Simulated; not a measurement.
# Calculated records

### As in Cu(111), 2x2: scattering by a point defect

The cell holds 44 atoms: 43 Cu and 1 As. Cell: a = 5.112 Å, b = 5.112 Å, c = 23.005 Å, α = 86.8°, β = 93.2°, γ = 120.0°. It derives from Cu. Regions: lead, 24 atoms (24 Cu); scattering region, 20 atoms (19 Cu and 1 As). The structure is stacked along c, and the current runs across the ab planes.

- method: plane-wave DFT, PBE, PAW files; relaxation with the lead's layers held; PAW set soft_1 (and 2 further levels or steps)
- program: unnamed code
- settings of one run: cutoff 420 eV, 5×5×1 k-mesh, Fermi-Dirac occupations, smearing width 0.1 eV, face Cu(111), defect As, site substitutional, lateral cell 2x2, PAW set soft 1
- cost: 4 runs, 32 min in all on 4 threads of Arm Neoverse N1, shared host (the runs of this entry)
- share of channels that pass, rigid: 0.825
- area resistance, rigid: 0.197 fΩ m²
- resistivity per at.% from the area resistance, times 3/4, rigid: 2.83 µΩ cm
- share of channels that pass, relaxed: 0.780
- area resistance, relaxed: 0.257 fΩ m²
- resistivity per at.% from the area resistance, times 3/4, relaxed: 3.70 µΩ cm

The plane of defects adds 0.26 fΩ m². Scaled to one atomic per cent that is 4.9 µΩ cm as it stands and 3.7 with the factor 3/4 for isotropic scattering on a spherical Fermi surface; with the reflection in place of the resistance taken as linear in the density it would be 2.9. These are rough estimates of the dilute value, not bounds. One As in each 2x2 cell reflects 22 % of the lead's channels.

[Hosts, paths, dates, database ids (printed as entryN), source tags and the programs' standing remarks are cut or masked in the printed files.]
